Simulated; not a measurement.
# A frame of liquid Si0.8Ge0.2 from 2700 K, run at 600 K (132 atoms) in motion, part 2 of 2

How do the atoms of a frame of liquid Si0.8Ge0.2 from 2700 K, run at 600 K (132 atoms) move, and what local order do they keep?

Kohn-Sham DFT, r2SCAN, PAW (set soft_2), plane waves.

The cell: 106 Si and 26 Ge. The starting topology of bonds comes from the classical model. The cell was made at 2700 K but the dynamics is set to 600 K: the trajectory isn't one at 2700 K. The Brillouin zone is sampled at Γ only, in a cell whose shortest periodic width is 14 Å.

So far, density (g/cm³): step 4 (structure statistics late in the run) 2.96.

## 5. Single point at the last frame

The last frame is solved once more, with the analyses that the dynamics left out.

Input file input.yaml:

```yaml
crystal:
  lattice:
    - [13.9815, 0.0, 0.0]
    - [0.0, 13.9815, 0.0]
    - [0.0, 0.0, 13.9815]
  atoms:
    - { symbol: Si, position: [0.23379, 0.90463, 0.37311] }
    - { symbol: Si, position: [0.12523, 0.62247, 0.42594] }
    - { symbol: Si, position: [0.19349, 0.71447, 0.54343] }
    - { symbol: Si, position: [0.2338, 0.50116, 0.21358] }
    - { symbol: Si, position: [0.75628, 0.7248, 0.49086] }
    - { symbol: Si, position: [0.39659, 0.70242, 0.01426] }
    - { symbol: Si, position: [0.00955, 0.45352, 0.9571] }
    - { symbol: Si, position: [0.30149, 0.85389, 0.76475] }
    - { symbol: Si, position: [0.29882, 0.71531, 0.85371] }
    - { symbol: Si, position: [0.90465, 0.40839, 0.5165] }
    - { symbol: Si, position: [0.26581, 0.01073, 0.26115] }
    - { symbol: Si, position: [0.00409, 0.62422, 0.89256] }
    - { symbol: Si, position: [0.50721, 0.03881, 0.63343] }
    - { symbol: Si, position: [0.27477, 0.61566, 0.33729] }
    - { symbol: Si, position: [0.46026, 0.48952, 0.94511] }
    - { symbol: Si, position: [0.22972, 0.77698, 0.25846] }
    - { symbol: Si, position: [0.97289, 0.6508, 0.38737] }
    - { symbol: Si, position: [0.77922, 0.11465, 0.43062] }
    - { symbol: Si, position: [0.38988, 0.2201, 0.71618] }
    - { symbol: Si, position: [0.539, 0.926, 0.86887] }
    - { symbol: Si, position: [0.3178, 0.30779, 0.25985] }
    - { symbol: Si, position: [0.65878, 0.84178, 0.9196] }
    - { symbol: Si, position: [0.05408, 0.15705, 0.63567] }
    - { symbol: Si, position: [0.95034, 0.27208, 0.42532] }
    - { symbol: Si, position: [0.98569, 0.85659, 0.3382] }
    - { symbol: Si, position: [0.03865, 0.72675, 0.61477] }
    - { symbol: Si, position: [0.31219, 0.0959, 0.6541] }
    - { symbol: Si, position: [0.06502, 0.13986, 0.94084] }
    - { symbol: Si, position: [0.60331, 0.06592, 0.91769] }
    - { symbol: Si, position: [0.97194, 0.59244, 0.20968] }
    - { symbol: Si, position: [0.91817, 0.64279, 0.07182] }
    - { symbol: Si, position: [0.75597, 0.37, 0.58516] }
    [... 94 atom lines left out ...]
    - { symbol: Ge, position: [0.15923, 0.70489, 0.95797] }
    - { symbol: Ge, position: [0.43767, 0.73645, 0.52359] }
    - { symbol: Ge, position: [0.09787, 0.23312, 0.11079] }
    - { symbol: Ge, position: [0.02643, 0.87871, 0.71716] }
    - { symbol: Ge, position: [0.13389, 0.87802, 0.98311] }
    - { symbol: Ge, position: [0.84854, 0.91217, 0.24552] }
kpoints:
  mp_grid: { grid: [1, 1, 1] }
hamiltonian:
  xc: r2scan
scf:
  occupations: { method: fermi_dirac, width: 0.025 }
output:
  forces: true
  stress: true
  populations: true
  dos:
    method: { smearing: { sigma: 0.15 } }
    de: 0.1
    projected: { site_lists: { Ge: [Ge], Si: [Si] } }
  eigenvalues: true
  write_density: true
  write_potential: true
  volumetric_format: npy
```

Run with:

```console
dft run input.yaml --threads 8 --pin off --max-ram 15872MiB --backend cpu --events-out ev --progress --plain --runs-dir out
```

The job ended after 91 s (8 threads of Arm Neoverse V2, shared host; peak memory 8.1 GiB; 12 min of CPU time).

Numbers from this run:

| Property | Result |
| --- | --- |
| free energy | -179535.0186 eV |
| free energy per atom | -1360.1138 eV/atom |
| SCF cycles | 12 |
| pressure | -1.215 GPa |
| r.m.s. force component | 0.8931 eV/Å |
| longest force | 3.506 eV/Å |
| Fermi energy | 6.782 eV |
| levels partly filled by over 2 per cent | 5 |
| spilling of the projection | 0.008715 |

Neighbours are counted within 2.93 Å (Si-Si), 2.98 Å (Si-Ge), 2.77 Å (Ge-Ge), the cutoffs taken from the dynamics.

Length of the force by element and coordination:

| element | coordination | atoms | mean length of the force (eV/Å) | spread | least | most |
| --- | --- | --- | --- | --- | --- | --- |
| Ge | all | 26 | 1.24 | 0.720 | 0.325 | 2.95 |
| Ge | 2 | 1 | 1.17 | 0 | 1.17 | 1.17 |
| Ge | 3 | 5 | 1.10 | 0.970 | 0.325 | 2.95 |
| Ge | 4 | 17 | 1.38 | 0.665 | 0.334 | 2.78 |
| Ge | 5 | 2 | 0.776 | 0.0323 | 0.744 | 0.809 |
| Ge | 6 | 1 | 0.615 | 0 | 0.615 | 0.615 |
| Si | all | 106 | 1.41 | 0.689 | 0.222 | 3.51 |
| Si | 3 | 8 | 1.39 | 0.864 | 0.231 | 2.67 |
| Si | 4 | 56 | 1.52 | 0.711 | 0.392 | 3.51 |
| Si | 5 | 36 | 1.30 | 0.608 | 0.222 | 2.65 |
| Si | 6 | 5 | 1.17 | 0.467 | 0.592 | 1.77 |
| Si | 7 | 1 | 0.954 | 0 | 0.954 | 0.954 |

Löwdin charges by element and coordination (they lack the spilled electrons, 0.052 e an atom on average):

| element | coordination | atoms | mean charge (e) | spread | least | most |
| --- | --- | --- | --- | --- | --- | --- |
| Ge | all | 26 | -0.0162 | 0.0398 | -0.092 | 0.0596 |
| Ge | 2 | 1 | 0.0434 | 0 | 0.0434 | 0.0434 |
| Ge | 3 | 5 | 0.0067 | 0.061 | -0.0772 | 0.0596 |
| Ge | 4 | 17 | -0.0274 | 0.0269 | -0.092 | 0.0194 |
| Ge | 5 | 2 | -0.0118 | 0.0299 | -0.0417 | 0.0181 |
| Ge | 6 | 1 | -0.0089 | 0 | -0.0089 | -0.0089 |
| Si | all | 106 | 0.0688 | 0.0397 | -0.0371 | 0.152 |
| Si | 3 | 8 | 0.045 | 0.0383 | -0.0244 | 0.104 |
| Si | 4 | 56 | 0.0724 | 0.0395 | -0.0371 | 0.152 |
| Si | 5 | 36 | 0.0661 | 0.0401 | -0.0212 | 0.150 |
| Si | 6 | 5 | 0.0735 | 0.0103 | 0.063 | 0.0929 |
| Si | 7 | 1 | 0.132 | 0 | 0.132 | 0.132 |

States in the cell by windows of 1 eV, zero at the Fermi level; the larger projections on atomic orbitals stand beside the total:

| from (eV) | to (eV) | total | Si p | Si s | Ge p | Ge s |
| --- | --- | --- | --- | --- | --- | --- |
| -18 | -14 | 0.0 | 0.0 | 0.0 | 0.0 | 0.0 |
| -14 | -13 | 2.1 | 0.1 | 1.5 | 0.0 | 0.5 |
| -13 | -12 | 18.6 | 4.0 | 10.4 | 0.9 | 3.1 |
| -12 | -11 | 26.4 | 6.9 | 13.5 | 1.5 | 4.4 |
| -11 | -10 | 29.4 | 8.3 | 14.3 | 1.8 | 4.9 |
| -10 | -9 | 39.9 | 12.5 | 18.8 | 2.7 | 5.7 |
| -9 | -8 | 32.1 | 11.0 | 14.5 | 2.4 | 4.1 |
| -8 | -7 | 31.1 | 11.6 | 13.0 | 2.4 | 3.9 |
| -7 | -6 | 33.3 | 14.6 | 12.9 | 3.0 | 2.6 |
| -6 | -5 | 37.4 | 19.7 | 11.1 | 4.0 | 2.3 |
| -5 | -4 | 48.1 | 32.7 | 6.0 | 7.7 | 1.3 |
| -4 | -3 | 58.6 | 41.4 | 5.4 | 9.8 | 1.2 |
| -3 | -2 | 64.7 | 45.8 | 5.5 | 11.1 | 1.4 |
| -2 | -1 | 57.3 | 39.0 | 5.0 | 10.7 | 1.3 |
| -1 | 0 | 46.7 | 30.2 | 5.3 | 8.2 | 1.3 |
| 0 | 1 | 48.4 | 28.6 | 7.2 | 7.9 | 1.8 |
| 1 | 2 | 58.8 | 32.7 | 9.2 | 9.2 | 2.1 |
| 2 | 3 | 70.6 | 38.0 | 10.1 | 10.4 | 2.2 |

Between -26 and -18 eV lie 260 more states.

The levels nearest the highest filled one (over half full), pooled over k-points and spins:

| level less the highest filled one (eV) | occupation |
| --- | --- |
| -0.294 | 2 |
| -0.236 | 2 |
| -0.142 | 2.00 |
| -0.0612 | 1.94 |
| -0.0518 | 1.91 |
| 0 | 1.47 |
| 0.0513 | 0.525 |
| 0.0962 | 0.112 |
| 0.136 | 0.024 |
| 0.153 | 0.012 |
| 0.171 | 0.006 |
| 0.290 | 0 |

Electrostatic potential energy in the ac plane at fractional y = 0.447, with atoms of Si and Ge within 0.2 Å of it. With pseudopotentials it is smooth inside the atoms' cores, unlike the true potential.

Values in eV, 13 rows by 16 columns, each cell a mean:
```
-39  -1  -5  -7  -8  -2   0 -21   1   8   9  10  10  10   9 -19
  0   6  -9  -9   8  10   7   1   6  -3 -20   2  10  10   9   4
  9   7  -9  -6   8  10   5  -3   5 -10 -32  -2   9  10   7   5
 -3   1 -30 -23   7  10   7   1 -16 -12   5   8  10  10   9   5
-42 -11   5   6  10  11  10   6 -25 -19   5   5   7   9   9  -7
 -3  -5  -4   8   9   9   9   5   5   8   8   5   4   5  -6   1
  6 -20 -26   3   6   1   2 -17 -11   9  10   9   8   2 -21  -2
 10   5   3   9   9   6   7   1   2   9  10  10   8  -1   0   8
 10  10  10  10  10  10  10   2 -22   0   9   9   2  -3   5   9
 10  10   9   1   3   9   9   5  -7  -3 -25  -7 -26 -34   4  10
  1  -3   6  -4   0   8   5   8   9   1 -27  -7   1  -5   0   8
-15 -27   5   7   6   9   9  10  10  10   9   9   8 -21 -39  -1
 -5   4   8   6  -9  -2   8   6   7   9  10  10   9   2  -4   1
```
Columns run along a (14.0 Å; values clipped at the 3rd and 97th percentile), rows up along c (14.0 Å). Atoms in or near the plane, at fractional coordinates: Si at (0.01, 0.96), Si at (0.66, 0.22), Si at (0.88, 0.10), Si at (0.64, 0.83), Si at (0.81, 0.26), Si at (0.17, 0.74), Si at (0.03, 0.65), Si at (0.55, 0.68), Ge at (0.13, 0.50).

Valence density in the ac plane at fractional y = 0.447, with atoms of Si and Ge within 0.2 Å of it. It is the smooth field of the valence electrons, not physical close to the nuclei.

Ten steps, logarithmic in the rise over the least value, from '0' (0 e/Å³) to '9' (20 e/Å³), each cell a mean:
```
012211122222121122222110000000000000121
112222453221111111222111100000000000111
111112453210000111211111221100000000111
100011222100000011111112111210000000111
000011222100000111111112111211000000111
100112111110000111222222221110000000111
111222111110000011222222111000000000011
112222111100000001121012211110000000012
101211100000000000111112111121100000112
222221100000000000011111111222111111122
112344211000000011121100001111111111221
112599631111111122443110000000011221111
001377521111222223553210000000011222210
000122110001111111222110000000011222110
000000000000000001112110000000011221100
000000000000000001122211000000112221000
000000000000000001121222111111122211000
000000011111000011111222211222211111000
011000111211111111111112101222212211000
112111112211111111000001111111122221111
121121111111100000000000111100012211211
221121101111100000000000000000012101221
222210001122211000000000000000112212221
222110011222221111111110000000011111122
```
Columns run along a (14.0 Å), rows up along c (14.0 Å). Atoms in or near the plane, at fractional coordinates: Si at (0.01, 0.96), Si at (0.66, 0.22), Si at (0.88, 0.10), Si at (0.64, 0.83), Si at (0.81, 0.26), Si at (0.17, 0.74), Si at (0.03, 0.65), Si at (0.55, 0.68), Ge at (0.13, 0.50).

Mean Löwdin charges: Ge -0.02, Si +0.07 e (they miss 0.87 % of the electrons, so they add up to more than the cell's charge). Charges this small depend on the projection, at times even in sign. Within 0.4 eV of the Fermi level the largest share is Si p (64 % of the projected weight).

A closer look about Si70, which has 3 bonded neighbours where the commonest count for Si is 4: 10 atoms, nearest first, numbered in the order of the input, with positions taken from that point.

| atom | x | y | z | distance (Å) | bonds | Löwdin charge (e) | Fx | Fy | Fz (eV/Å) |
| --- | --- | --- | --- | --- | --- | --- | --- | --- | --- |
| Si70 | 0.00 | 0.00 | 0.00 | 0.00 | 3 | 0.03 | -0.02 | -0.39 | 0.09 |
| Si36 | -1.56 | -1.93 | -0.20 | 2.49 | 5 | 0.06 | -1.49 | 1.85 | 1.17 |
| Si57 | -0.45 | 1.76 | -1.78 | 2.54 | 4 | 0.06 | 1.97 | -2.13 | -0.68 |
| Si81 | -0.34 | -0.26 | 2.56 | 2.59 | 4 | 0.04 | 0.65 | 0.87 | 0.26 |
| Si71 | 1.06 | -2.74 | 0.55 | 2.99 | 3 | 0.07 | 0.04 | 0.51 | 0.51 |
| Ge111 | 2.78 | 1.70 | -0.03 | 3.26 | 4 | -0.05 | -0.17 | 0.50 | 1.12 |
| Si101 | 1.74 | -1.60 | -2.30 | 3.30 | 4 | 0.03 | -0.78 | -1.21 | -0.03 |
| Si99 | -0.23 | -2.93 | -1.58 | 3.34 | 5 | 0.11 | 1.28 | 0.02 | -1.59 |
| Ge109 | 3.16 | -0.64 | 0.91 | 3.35 | 3 | 0.06 | -0.13 | -0.40 | 0.56 |
| Si15 | -1.49 | -2.17 | 2.16 | 3.40 | 4 | 0.08 | -1.15 | -0.90 | -0.29 |

The column of bonds counts only the pairs Si-Si within 2.93 Å, Si-Ge within 2.98 Å, Ge-Ge within 2.77 Å; other neighbours, such as metal atoms beside each other in a compound, aren't counted, and periodic images can show an atom twice.

## 6. Summary of results

| Property | Result |
| --- | --- |
| mean temperature, second half | 1261 K |
| temperature swing, second half | 75.99 K |
| slope of the conserved energy against time, by least squares | -0.1807 meV/atom/ps |
| free energy per atom | -1360.1138 eV/atom |
| pressure | -1.215 GPa |
| r.m.s. force component | 0.8931 eV/Å |
| wall time of the 3 DFT runs | 43 min |

Over the second half of 140 fs the temperature averages 1261 K, rising from about 1146 to 1295 K (means over the first and last quarter of that half). The conserved energy stays within 0.35 meV/atom, peak to peak. The mean temperature of 1261 K lies well off the 600 K of the input: without a thermostat, the energy that the start releases heats the cell. The count of bonds goes from 297 in the first frame to 283 in the last, by one set of cutoffs: 48 pairs passed out of them and 34 came within. The run spans 0.14 ps, too short for its means to be equilibrium values. By these cutoffs 65 % of Ge atoms have 4 and 53 % of Si atoms have 4 bonded neighbours. 5 levels are partly filled, by over 2 % (at Γ alone): no clear gap opens at this level.

Caveats: The network of bonds at the start is that of the classical potential that made the cell; in DFT 48 of its 297 bonded pairs passed out of the cutoffs and 34 came within them. The pressure of a single frame lacks the kinetic term, about 0.84 GPa here.

[Logs are printed without paths, hosts, clocks, repeated set-up lines and the standing remarks that a program may print on its own settings, such as how far it seeks lower states.]

[Hosts, paths, dates, database ids (printed as entryN), source tags and the programs' standing remarks are cut or masked in the printed files.]
